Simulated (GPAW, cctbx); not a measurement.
# Reading charge transfer from structure factors

ScSi2, P6/mmm (no. 191), a = 4.0295 Å, b = 4.0295 Å, c = 3.6077 Å, α = 90.00°, β = 90.00°, γ = 120.00°.

```
atom  mult.    x    y    z
 Sc1      1    0    0    0
 Si1      2  1/3  2/3  1/2
```

The structure was built from the AlB2 structure type, with a starting volume within about 10 % of a database entry's, and then relaxed; it need not be the stable form.

Absolute values of the static structure factors of the conventional cell from DFT (PBE, GPAW) against free spherical atoms, in electrons:

| hkl | d (Å) | free atoms | crystal |
| --- | --- | --- | --- |
| 001 | 3.608 | 5.17 | 5.38 |
| 100 | 3.490 | 5.89 | 5.85 |
| 101 | 2.508 | 24.83 | 24.77 |
| 110 | 2.015 | 31.54 | 31.35 |
| 002 | 1.804 | 29.99 | 29.87 |
| 111 | 1.759 | 4.00 | 3.83 |
| 200 | 1.745 | 4.38 | 4.54 |
| 102 | 1.602 | 4.04 | 4.05 |
| 201 | 1.571 | 20.00 | 19.91 |
| 112 | 1.344 | 25.71 | 25.73 |

**Question.** Which way does charge move, and which reflections show it best?

Project each element's phase sum on the total phase. At low angle |F| should rise if density moves to atoms that scatter in phase and fall if it moves to atoms that scatter against it.

| hkl | Sc in phase | Si in phase | change (e) | (%) |
| --- | --- | --- | --- | --- |
| 001 | -1.0 | +2.0 | +0.22 | +4.2 |
| 100 | +1.0 | -1.0 | -0.04 | -0.7 |
| 101 | +1.0 | +1.0 | -0.06 | -0.2 |
| 110 | +1.0 | +2.0 | -0.19 | -0.6 |
| 002 | +1.0 | +2.0 | -0.12 | -0.4 |
| 111 | -1.0 | +2.0 | -0.17 | -4.3 |
| 200 | +1.0 | -1.0 | +0.17 | +3.8 |
| 102 | +1.0 | -1.0 | 0.00 | 0.0 |

Low-angle reflections that set elements apart and change by more than 0.05 e: 001, 111 and 200. The real-space density gives Voronoi charges Sc +0.18, Si -0.09 e. The signs that these charges predict hold for 001 and fail for 111 and 200, so the simple rule can't give the direction here. The reflections see the density near the nuclei and the atoms' change of size and shape; Voronoi cells count what crosses the midplanes.

Run times and hardware (ScSi2), on shared hosts:

| program | run | level | atoms | k-mesh | cutoff | hardware | wall time |
| --- | --- | --- | --- | --- | --- | --- | --- |
| GPAW | relaxation | PBE | 3 | 6×6×5 | 570 eV | 4 MPI ranks of Intel Xeon Platinum 8375C at 2.90GHz (Ice Lake) | 31 s |
| GPAW | SCF and density | PBE | 3 | 7×7×7 | 450 eV | 4 MPI ranks of Intel Xeon Platinum 8375C at 2.90GHz (Ice Lake) | 6.5 s |
| cctbx | structure factors | – | – | – | – | 1 thread of Intel Xeon Platinum 8375C at 2.90GHz (Ice Lake) | 0.23 s |

Each time is that of one step. Some steps read the files of earlier runs, which need not all be listed here.

[Outputs are excerpts: Python notices, other lines and further rows are left out; steps that failed or that the build refused (PBEsol, TPSS) are not shown.]

[Logs are printed without paths, hosts, clocks, repeated set-up lines and the standing remarks that a program may print on its own settings, such as how far it seeks lower states.]
